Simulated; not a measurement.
# Alpha-In2Te3 ferroelectric layer bilayer (AB) in a perpendicular field

What dipole does a perpendicular field induce in the alpha-In2Te3 ferroelectric layer bilayer (AB)? A positive field points along +c.

Calculated with an electronic-structure code; plane-wave DFT, PBEsol-D3(BJ), built-in PAW, in the first sound run; inputs show where later runs differ.

## (1) The starting structure

The cell holds 10 atoms: 6 Te and 4 In. Cell: a = 4.400 Å, b = 4.400 Å, c = 67.005 Å, α = 90.0°, β = 90.0°, γ = 120.0°. Regions: layer 1: alpha-In2Te3 ferroelectric layer, 5 atoms (3 Te and 2 In); layer 2: alpha-In2Te3 ferroelectric layer, 5 atoms (3 Te and 2 In). Vacuum lies along c.

Coordinates:

```cif
data_structure
_symmetry_space_group_name_H-M 'P 1'
_symmetry_Int_Tables_number 1
_cell_length_a 4.4000
_cell_length_b 4.4000
_cell_length_c 67.0048
_cell_angle_alpha 90.000
_cell_angle_beta 90.000
_cell_angle_gamma 120.000
_cell_volume 1123.42
loop_
_atom_site_label
_atom_site_type_symbol
_atom_site_fract_x
_atom_site_fract_y
_atom_site_fract_z
_atom_site_occupancy
Te1 Te 0.00000 0.00000 0.36565 1
In2 In 0.33333 0.66667 0.38713 1
Te3 Te 0.33333 0.66667 0.42892 1
In4 In 0.66667 0.33333 0.45672 1
Te5 Te 0.00000 0.00000 0.47537 1
Te6 Te 0.66667 0.33333 0.52463 1
In7 In 0.00000 0.00000 0.54611 1
Te8 Te 0.00000 0.00000 0.58790 1
In9 In 0.33333 0.66667 0.61570 1
Te10 Te 0.66667 0.33333 0.63435 1
```

## (2) Relaxing the slab

The starting cell is a guess, so the in-plane lattice and the atoms are relaxed first, with the slab cut off from its images along the normal.

Input file input.yaml:

```yaml
crystal:
  lattice:
    - [4.4, 0.0, 0.0]
    - [-2.2, 3.8105117767, 0.0]
    - [0.0, 0.0, 67.0047694232]
  atoms:
    - { symbol: Te, position: [0.0, 0.0, 0.3656456132] }
    - { symbol: In, position: [0.3333333333, 0.6666666667, 0.3871338567] }
    - { symbol: Te, position: [0.3333333333, 0.6666666667, 0.4289219268] }
    - { symbol: In, position: [0.6666666667, 0.3333333333, 0.4567194989] }
    - { symbol: Te, position: [0.0, 0.0, 0.4753748873] }
    - { symbol: Te, position: [0.6666666667, 0.3333333333, 0.5246251127] }
    - { symbol: In, position: [0.0, 0.0, 0.5461133562] }
    - { symbol: Te, position: [0.0, 0.0, 0.5879014263] }
    - { symbol: In, position: [0.3333333333, 0.6666666667, 0.6156989984] }
    - { symbol: Te, position: [0.6666666667, 0.3333333333, 0.6343543868] }
  periodic: [true, true, false]
kpoints:
  mp_grid: { grid: [12, 12, 1] }
hamiltonian:
  xc: pbesol
  dispersion: d3bj
scf:
  occupations: { method: fermi_dirac, width: 0.05 }
  convergence: { dr2_threshold: 1.0e-09 }
relax:
  f_tol: 0.004
  max_steps: 90
  cell: {}
output:
  write_potential: true
  write_density: true
  volumetric_format: npy
```

Started as:

```console
> dft run input.yaml --threads 4 --pin off --max-ram 12288MiB --backend cpu --events-out ev --progress --plain --runs-dir out
```

Numbers of over 12 decimals in the logs are rounded to 6 here.

The log of the run:

```text
Warning: relax.cell: scf.convergence.dr2_threshold = 1e-9 eV is looser than the 1.27507578364e-10 eV advised for a relaxation that steers and ends on the stress (1e-10 eV for each atom of the cell: 10, times the square of relax.cell.stress_2d_tol = 0.05 N/m over 28.0 Å (the atoms' height at the walk's start and 5 Å past either face), 1.785e-2 GPa, over a crystal's default 0.05). What an SCF threshold leaves in a stress goes as its square root, and in the free energy as the threshold itself, and one threshold admits the most on a small cell: [figures from the program's tests cut] Set scf.convergence.dr2_threshold to 1.27507578364e-10 eV or tighter. [rest of the remark cut]
Engine: dft, x86_64-unknown-linux-gnu
Pseudopotentials: kind: paw
Pseudopotential: Te, paw, valence charge 16, recommended cutoff 420 eV (normal), Te.paw
Pseudopotential: In, paw, valence charge 13, recommended cutoff 420 eV (normal), In.paw
Functional definition: PBEsol
  exchange = pbesol_x
  correlation = pbesol_c
Crystal: 10 atoms, lattice volume = 1123.419 Å³
Basis set: ecut = 420 eV, 22129 PW (Γ), exchange–correlation on 60×60×900 points (8 copies of the dense FFT grid, shifted against one another)
Bands: 89, of which v1, the nominal top of the filled ones, is band 74 counted from 1 (73 counted from 0)
Symmetry: 6 space group operations
Space group: P3m1 (ITA 156), of the structure as read, at distance tolerance 1.0e-4 Å
k-points: 19 of 144 (time reversal used)
Non-local potential: Te, projectors of the file, l = 0: 2, l = 1: 2, l = 2: 2, l = 3: 2
Non-local potential: In, projectors of the file, l = 0: 2, l = 1: 2, l = 2: 2, l = 3: 2
PAW form: soft (Blöchl's): semilocal exchange-correlation on the pseudo side does not see the compensation charge
PAW frozen core: Te, regenerated for the run's functional, and the local potential with it (the file was generated under x = pbe(κ = 0.804, μ = 0.219515), c = pbe(β = 0.066725))
PAW frozen core: In, regenerated for the run's functional, and the local potential with it (the file was generated under x = pbe(κ = 0.804, μ = 0.219515), c = pbe(β = 0.066725))
PAW one-centre angular grid: Te, 590 points (default); XC on 64 Gauss nodes
PAW one-centre angular grid: In, 590 points (default); XC on 64 Gauss nodes
Initial density: superposition of atomic densities (neutral atoms: chi_scale 0, normalization atom), corrected by the library's trained network
Initial wavefunctions: pseudopotential atomic-orbital guess
Functional: x = pbesol(κ = 0.804, μ = 0.123457), c = pbesol(β = 0.046)
SCF iter   1: F=—  HF=-63515.530183 eV  |F-HF|=—  |Δ(HF+E_count)|=         —  Δρ=1.59e-3  dr2=1.77e-1  ethr=1.77e-3  ⟨swp⟩=10.8  Hψ=8723  notcnv=0  defer=64
preconditioner: auto → Resta (q_TF=auto, 1.946 Å⁻¹)  ε∞=1.7  [insulator: Δε(μ)=0.411 eV  Ē_g=12.537 eV  σ=0.050 eV  W_gap=0.93  n_scr=178 (ndim 8)  ℏωp=10.4 eV  f_vac=0.676  D(μ)=0.04/eV (n_scr^D=0)  ε∞_Penn≈1.7  vacuum switching on, ρ_ref=1.1e-2 e/Å³]
SCF iter   2: F=—  HF=-63515.854337 eV  |F-HF|=—  |Δ(HF+E_count)|=   3.24e-1  Δρ=5.59e-3  dr2=4.99e1  ethr=1.20e-4  ⟨swp⟩=4.6  Hψ=3382  notcnv=0  defer=131
preconditioner: auto → LDOS  [metal: Δε(μ)=0.057 eV  Ē_g=12.410 eV  σ=0.050 eV  W_gap=0.27  n_scr=178 (ndim 8)  ℏωp=10.4 eV  f_vac=0.676  D(μ)=6.87/eV (n_scr^D=22)  β→1.0]
SCF iter   3: F=—  HF=-63515.507213 eV  |F-HF|=—  |Δ(HF+E_count)|=   3.47e-1  Δρ=9.21e-4  dr2=7.15e-2  ethr=1.20e-4  ⟨swp⟩=4.7  Hψ=3175  notcnv=0  defer=115
SCF iter   4: F=—  HF=-63515.505058 eV  |F-HF|=—  |Δ(HF+E_count)|=   2.16e-3  Δρ=5.77e-4  dr2=6.38e-2  ethr=4.83e-5  ⟨swp⟩=3.0  Hψ=3019  notcnv=0  defer=114
SCF iter   5: F=—  HF=-63515.501596 eV  |F-HF|=—  |Δ(HF+E_count)|=   3.46e-3  Δρ=2.19e-4  dr2=4.41e-2  ethr=4.31e-5  ⟨swp⟩=2.5  Hψ=2130  notcnv=0  defer=114
SCF iter   6: F=—  HF=-63515.500365 eV  |F-HF|=—  |Δ(HF+E_count)|=   1.23e-3  Δρ=1.40e-4  dr2=2.65e-2  ethr=2.98e-5  ⟨swp⟩=1.5  Hψ=1656  notcnv=0  defer=114
SCF iter   7: F=—  HF=-63515.499502 eV  |F-HF|=—  |Δ(HF+E_count)|=   8.62e-4  Δρ=1.07e-4  dr2=1.64e-2  ethr=1.79e-5  ⟨swp⟩=1.5  Hψ=1882  notcnv=0  defer=111
SCF iter   8: F=—  HF=-63515.498678 eV  |F-HF|=—  |Δ(HF+E_count)|=   8.25e-4  Δρ=7.22e-5  dr2=7.47e-3  ethr=1.11e-5  ⟨swp⟩=1.7  Hψ=1924  notcnv=0  defer=107
SCF iter   9: F=—  HF=-63515.498099 eV  |F-HF|=—  |Δ(HF+E_count)|=   5.79e-4  Δρ=2.81e-5  dr2=8.39e-5  ethr=5.05e-6  ⟨swp⟩=2.1  Hψ=2008  notcnv=0  defer=102
SCF iter  10: F=—  HF=-63515.498112 eV  |F-HF|=—  |Δ(HF+E_count)|=   1.28e-5  Δρ=1.72e-5  dr2=4.33e-5  ethr=5.67e-8  ⟨swp⟩=2.9  Hψ=2574  notcnv=0  defer=101
SCF iter  11: F=—  HF=-63515.498115 eV  |F-HF|=—  |Δ(HF+E_count)|=   3.05e-6  Δρ=6.80e-6  dr2=4.50e-6  ethr=2.93e-8  ⟨swp⟩=2.1  Hψ=1827  notcnv=0  defer=101
SCF iter  12: F=—  HF=-63515.498289 eV  |F-HF|=—  |Δ(HF+E_count)|=   1.74e-4  Δρ=5.26e-6  dr2=3.50e-6  ethr=3.04e-9  ⟨swp⟩=2.7  Hψ=2610  notcnv=0  defer=101
SCF iter  13: F=—  HF=-63515.498289 eV  |F-HF|=—  |Δ(HF+E_count)|=   2.82e-7  Δρ=2.66e-6  dr2=1.13e-7  ethr=2.36e-9  ⟨swp⟩=2.4  Hψ=1886  notcnv=0  defer=101
SCF iter  14: F=—  HF=-63515.498289 eV  |F-HF|=—  |Δ(HF+E_count)|=   2.44e-8  Δρ=1.54e-6  dr2=1.20e-7  ethr=7.62e-11  ⟨swp⟩=2.9  Hψ=3600  notcnv=0  defer=101
SCF iter  15: F=—  HF=-63515.498289 eV  |F-HF|=—  |Δ(HF+E_count)|=   2.90e-9  Δρ=7.06e-7  dr2=1.52e-8  ethr=7.62e-11  ⟨swp⟩=2.5  Hψ=2102  notcnv=0  defer=101
SCF iter  16: F=—  HF=-63515.498289 eV  |F-HF|=—  |Δ(HF+E_count)|=   1.06e-9  Δρ=3.40e-7  dr2=2.73e-9  ethr=1.03e-11  ⟨swp⟩=2.8  Hψ=3279  notcnv=0  defer=101
SCF iter  17: F=-63515.498289 eV  HF=-63515.498289 eV  |F-HF|=2.33e-10  |Δ(HF+E_count)|=   2.96e-9  Δρ=1.84e-7  dr2=4.32e-10  ethr=1.00e-12  ⟨swp⟩=10.5  Hψ=10686  notcnv=0
SCF 1 converged in 17 iterations: F = -63515.498289 eV  dr2 = 4.32e-10
  greatest PAW one-centre occupation: 0.998 electrons in one spin orbital (limit 2), on the Te atom at site 2 (counted from 0), in its partial waves of l = 2
relax step   1: F+E_penalty+E_count = -63515.49828857 eV  Δ(F+E_penalty+E_count) = +0.000e0 eV  max|allowed force component| = 1.113e0 eV/Å  Δτ_max = 0.0000 Å  P = -5.370 N/m  Ω = 1123.419 Å³  fix = [c, alpha, beta]  reactions: c -0.000 N/m  (17 SCF iters, accepted)
Crystal: 10 atoms, lattice volume = 1088.204 Å³
Basis set: ecut = 420 eV, 21337 PW (Γ), exchange–correlation on 60×60×900 points (8 copies of the dense FFT grid, shifted against one another)
Initial density: handed on by an earlier stage of this run
Initial wavefunctions: those handed on with the density
iter 1 solved again at ethr=7.89e-4 eV; its pass at ethr=3.10e-3 eV (dr2=1.17e0 eV) is discarded
[...]
SCF 3 converged in 12 iterations: F = -63516.081246 eV  dr2 = 4.14e-10
relax step   3: F+E_penalty+E_count = -63516.08124628 eV  Δ(F+E_penalty+E_count) = -1.717e-1 eV  max|allowed force component| = 1.549e-1 eV/Å  Δτ_max = 0.1929 Å  P = -1.382 N/m  Ω = 1056.418 Å³  energy of the carried Pulay correction = +3.937e-3 eV  fix = [c, alpha, beta]  reactions: c -0.000 N/m  (12 SCF iters, accepted)
[...]
relax step   4: F+E_penalty+E_count = -63516.09318428 eV  Δ(F+E_penalty+E_count) = -1.194e-2 eV  max|allowed force component| = 3.845e-2 eV/Å  Δτ_max = 0.0830 Å  P = +0.211 N/m  Ω = 1045.771 Å³  energy of the carried Pulay correction = +4.601e-3 eV  fix = [c, alpha, beta]  reactions: c +0.000 N/m  (11 SCF iters, accepted)
[...]
relax step   5: F+E_penalty+E_count = -63516.09432125 eV  Δ(F+E_penalty+E_count) = -1.137e-3 eV  max|allowed force component| = 2.985e-2 eV/Å  Δτ_max = 0.0234 Å  P = +0.013 N/m  Ω = 1046.631 Å³  energy of the carried Pulay correction = +4.547e-3 eV  fix = [c, alpha, beta]  reactions: c +0.000 N/m  (9 SCF iters, accepted)
[...]
relax step   6: F+E_penalty+E_count = -63516.09443064 eV  Δ(F+E_penalty+E_count) = -1.094e-4 eV  max|allowed force component| = 3.699e-3 eV/Å  Δτ_max = 0.0072 Å  P = +0.004 N/m  Ω = 1046.764 Å³  energy of the carried Pulay correction = +4.539e-3 eV  fix = [c, alpha, beta]  reactions: c +0.000 N/m  (9 SCF iters, accepted)
Initial wavefunctions: pseudopotential atomic-orbital guess (no wavefunctions were taken with the density)
iter 1 solved again at ethr=9.48e-7 eV; its pass at ethr=3.10e-3 eV (dr2=1.40e-3 eV) is discarded
SCF iter   1: F=—  HF=-63516.090485 eV  |F-HF|=—  |Δ(HF+E_count)|=         —  Δρ=4.98e-5  dr2=4.44e-6  ethr=9.48e-7  ⟨swp⟩=6.3  Hψ=15770  notcnv=0
eigensolver tolerance schedule: the retry pair's looser diagonalisation over-reported the residual by 314.91 of it (diagonalisation noise at 0.11 of the residual, at the tolerance the schedule requests for it); recorded, not acted on — ethr = c·dr2/N_el stays at c = 1.0e-1
preconditioner: auto → LDOS  [metal: Δε(μ)=0.069 eV  Ē_g=12.762 eV  σ=0.050 eV  W_gap=0.31  n_scr=168 (ndim 8)  ℏωp=10.8 eV  f_vac=0.683  D(μ)=1.25/eV (n_scr^D=8)  β→1.0]
SCF iter   2: F=—  HF=-63516.090165 eV  |F-HF|=—  |Δ(HF+E_count)|=   3.21e-4  Δρ=1.95e-5  dr2=2.86e-6  ethr=3.00e-9  ⟨swp⟩=3.6  Hψ=4402  notcnv=0
SCF iter   3: F=—  HF=-63516.090163 eV  |F-HF|=—  |Δ(HF+E_count)|=   1.51e-6  Δρ=5.05e-6  dr2=2.61e-7  ethr=1.93e-9  ⟨swp⟩=2.2  Hψ=3159  notcnv=0
SCF iter   4: F=—  HF=-63516.090163 eV  |F-HF|=—  |Δ(HF+E_count)|=   8.12e-8  Δρ=8.72e-7  dr2=2.23e-8  ethr=1.76e-10  ⟨swp⟩=2.9  Hψ=3266  notcnv=0
SCF iter   5: F=—  HF=-63516.090163 eV  |F-HF|=—  |Δ(HF+E_count)|=  5.24e-10  Δρ=2.56e-7  dr2=3.42e-9  ethr=1.51e-11  ⟨swp⟩=2.9  Hψ=3278  notcnv=0
SCF iter   6: F=-63516.090163 eV  HF=-63516.090163 eV  |F-HF|=2.91e-9  |Δ(HF+E_count)|=  7.28e-11  Δρ=9.52e-8  dr2=1.65e-10  ethr=1.00e-12  ⟨swp⟩=18.6  Hψ=13667  notcnv=0
SCF 7 converged in 6 iterations: F = -63516.090163 eV  dr2 = 1.65e-10
relax step   7: F+E_penalty+E_count = -63516.09016294 eV  Δ(F+E_penalty+E_count) = +4.268e-3 eV  max|allowed force component| = 3.612e-3 eV/Å  Δτ_max = 0.0000 Å  P = -0.008 N/m  Ω = 1046.764 Å³  fix = [c, alpha, beta]  reactions: c -0.000 N/m  stress off target by 8.41e-3 N/m on what of the cell is left free  SCF on the basis re-selected at this cell (its energy is not comparable with the rows above)  (6 SCF iters)
basis re-selected at this cell: Δ(F+E_penalty+E_count) = +4.268e-3 eV, ΔP = -0.013 N/m vs the last step (what re-selecting the basis moved, of the pressure what is left beyond the Pulay correction that the steps carried, after the strain that the cell walked since its last selection, with what the two solves' SCF thresholds leave and, on support functions, any second-order correction that the steps lacked; it is no m [...]
WARN: The output density's exchange-correlation potential varies sharply where the density is thin. Do not read a vacuum level from v_tot or v_xc, or from such a field of the output density. On a cell that repeats whose density bears no net charge and no dipole along the vacuum's axis use v_es (v_loc + v_h of the components); under efield.dipole_correction with no amplitude use v_es + v_field, which holds any externa [...]
SCF converged after 6 iterations
Free energy (F): -63516.090163 eV
Harris-Foulkes:  -63516.090163 eV  (|F-HF|=2.91e-9)
Internal energy: -63516.079801 eV  (E = F + TS)
E sigma→0 (E₀):  -63516.084982 eV
Entropy (-TS):   -0.010362 eV (-1.036 meV/atom)
Fermi energy:    -4.659025 eV
--- Per-component energies (eV) ---
  E_band       = -3726.317658
  E_kinetic    = 2062.092483
  E_local      = -1285547.625899  (includes V_loc(G=0)·N_el)
  E_nonlocal   = -370.425721
  E_hartree    = 642326.684625
  E_xc         = -1593.764072
  E_vxc        = -1024.237452  (∫ρ·V_xc dr)
  E_paw        = -43848.778814  (= ΣΔE_a)
  E_vpaw       = -3499.482209  (= ΣTr[D̂ρ^β])
  E_aug_tail   = -0.000993  (compensation charges beyond the density's cutoff)
  E_ewald      = 623455.805622
  E_disp       = -3.259533  (pairwise vdW)
  E_core_change = 3.192501  (= ΣΔE_core)
  E_smearing   = -0.010362  (= −TS)
  E_closure    = -0.000000  (closes the sum)
  Σ components = -63516.090163   (vs F -63516.090163, Δ=0.00e0)
--- Forces (eV/Å), atoms counted from 1 ---
  atom   1  Te     0.00000000    -0.00000000    -0.00047903
  atom   2  In    -0.00000000     0.00000000    -0.00361216
  atom   3  Te     0.00000000     0.00000000     0.00108100
  atom   4  In     0.00000000     0.00000000     0.00200810
  atom   5  Te     0.00000000     0.00000000    -0.00177181
  atom   6  Te     0.00000000    -0.00000000     0.00023795
  atom   7  In     0.00000000     0.00000000    -0.00058681
  atom   8  Te     0.00000000    -0.00000000     0.00079253
  atom   9  In     0.00000000     0.00000000     0.00244666
  atom  10  Te     0.00000000     0.00000000    -0.00011572
  max |Σ_I F_I| component: 7.19e-7 eV/Å
--- 2D stress c σ (N/m, compression-positive) ---
       -0.008406      -0.000000      -0.000000
       -0.000000      -0.008406      -0.000000
       -0.000000      -0.000000      -0.000000
  P = ½ c Tr σ = -0.0084 N/m
--- Band table (eV; the first three rows and the last of 19) ---
  k-point 0: bands = [... 70 lower, -5.1155, -5.1155, -4.8265, -4.8265, -4.4965, -3.8893, -3.1453, -2.7732, ... 11 higher]
  k-point 1: bands = [... 70 lower, -5.3638, -5.2547, -5.1046, -4.7414, -4.0794, -3.4708, -2.9241, -2.6087, ... 11 higher]
  k-point 2: bands = [... 70 lower, -5.6407, -5.4391, -5.2467, -4.7163, -3.7449, -3.1585, -3.0808, -2.5221, ... 11 higher]
  k-point 18: bands = [... 70 lower, -6.8628, -6.6303, -5.8681, -5.3435, -3.7696, -3.7055, -3.2696, -2.9045, ... 11 higher]
  the weakly bound empty levels are not read free of the cell's end (no_gap_told)
--- Relaxed structure (6 steps of the walk, 6 accepted, 1 SCFs on fresh bases) ---
  F+E_penalty+E_count = -63516.09016294 eV   max|allowed force component| = 3.612e-3 eV/Å   (the final SCF, on the basis selected at the relaxed cell)
  cell:  # Å, volume = 1046.7643 Å³
    - [4.247235, 0, 0]
    - [-2.123617, 3.678213, 0]
    - [0, 0, 67.0047694232]
  atoms:
    - { symbol: Te, position: [6.870578989316242e-18, 3.0781463244555815e-18, 0.370376] }
    - { symbol: In, position: [0.333333, 0.666667, 0.390998] }
    - { symbol: Te, position: [0.333333, 0.666667, 0.431358] }
    - { symbol: In, position: [0.666667, 0.333333, 0.457387] }
    - { symbol: Te, position: [6.291966916558744e-18, 2.81891742572468e-18, 0.479707] }
    - { symbol: Te, position: [0.666667, 0.333333, 0.522885] }
    - { symbol: In, position: [-3.891950407296225e-18, -1.7436656881190335e-18, 0.543434] }
    - { symbol: Te, position: [-5.834615347233982e-18, -2.614015472877602e-18, 0.583884] }
    - { symbol: In, position: [0.333333, 0.666667, 0.610090] }
    - { symbol: Te, position: [0.666667, 0.333333, 0.632370] }
```

Elapsed: 5.3 min, on 4 threads of Intel Xeon Platinum 8488C (Sapphire Rapids), shared host; peak memory 3 GiB.

Step by step:

```
step  energy less that of the first step (eV)  largest force component (eV/Å)  volume (Å³)
   1                                   0.0000                          1.1128      1123.42
   2                                  -0.4112                          0.5619      1088.20
   3                                  -0.5830                          0.1549      1056.42
   4                                  -0.5949                          0.0384      1045.77
   5                                  -0.5960                          0.0298      1046.63
   6                                  -0.5961                          0.0037      1046.76
  7*                                  -0.5919                          0.0036      1046.76
```

Relaxation steps marked * repeat the geometry before them on a plane-wave basis chosen anew for their cell, so energy and pressure can jump there.

The run keeps the 6 symmetry operations that it works with, so distortions that break them were not tested.

| cell as run | before | after | change |
| --- | --- | --- | --- |
| a (Å) | 4.400 | 4.247 | -3.5 % |
| b (Å) | 4.400 | 4.247 | -3.5 % |

The atoms that moved most (Å, along periodic axes as changes of fractional coordinates times the final cell, across vacuum about the mean position):

```csv
atom,dx,dy,dz,length
In9,0.000,0.000,-0.376,0.376
Te1,0.000,0.000,0.317,0.317
Te5,0.000,0.000,0.290,0.290
Te8,0.000,0.000,-0.269,0.269
In2,0.000,0.000,0.259,0.259
In7,0.000,0.000,-0.180,0.180
Te3,0.000,0.000,0.163,0.163
Te10,0.000,0.000,-0.133,0.133
```

Numbers from this step:

```yaml
energy_at_zero_smearing: -63516.0850 eV
```

The lattice constant a goes from 4.400 to 4.247 Å.

(Part 1 of 3 ends here.)

[Logs are printed without paths, hosts, clocks, repeated set-up lines and the standing remarks that a program may print on its own settings, such as how far it seeks lower states.]

[Hosts, paths, dates, database ids (printed as entryN), source tags and the programs' standing remarks are cut or masked in the printed files.]

[Maps of the electrostatic potential energy from the program leave out the sawtooth potential of an applied field or a dipole correction, so their vacuum need not be flat; planar profiles and work functions include it.]
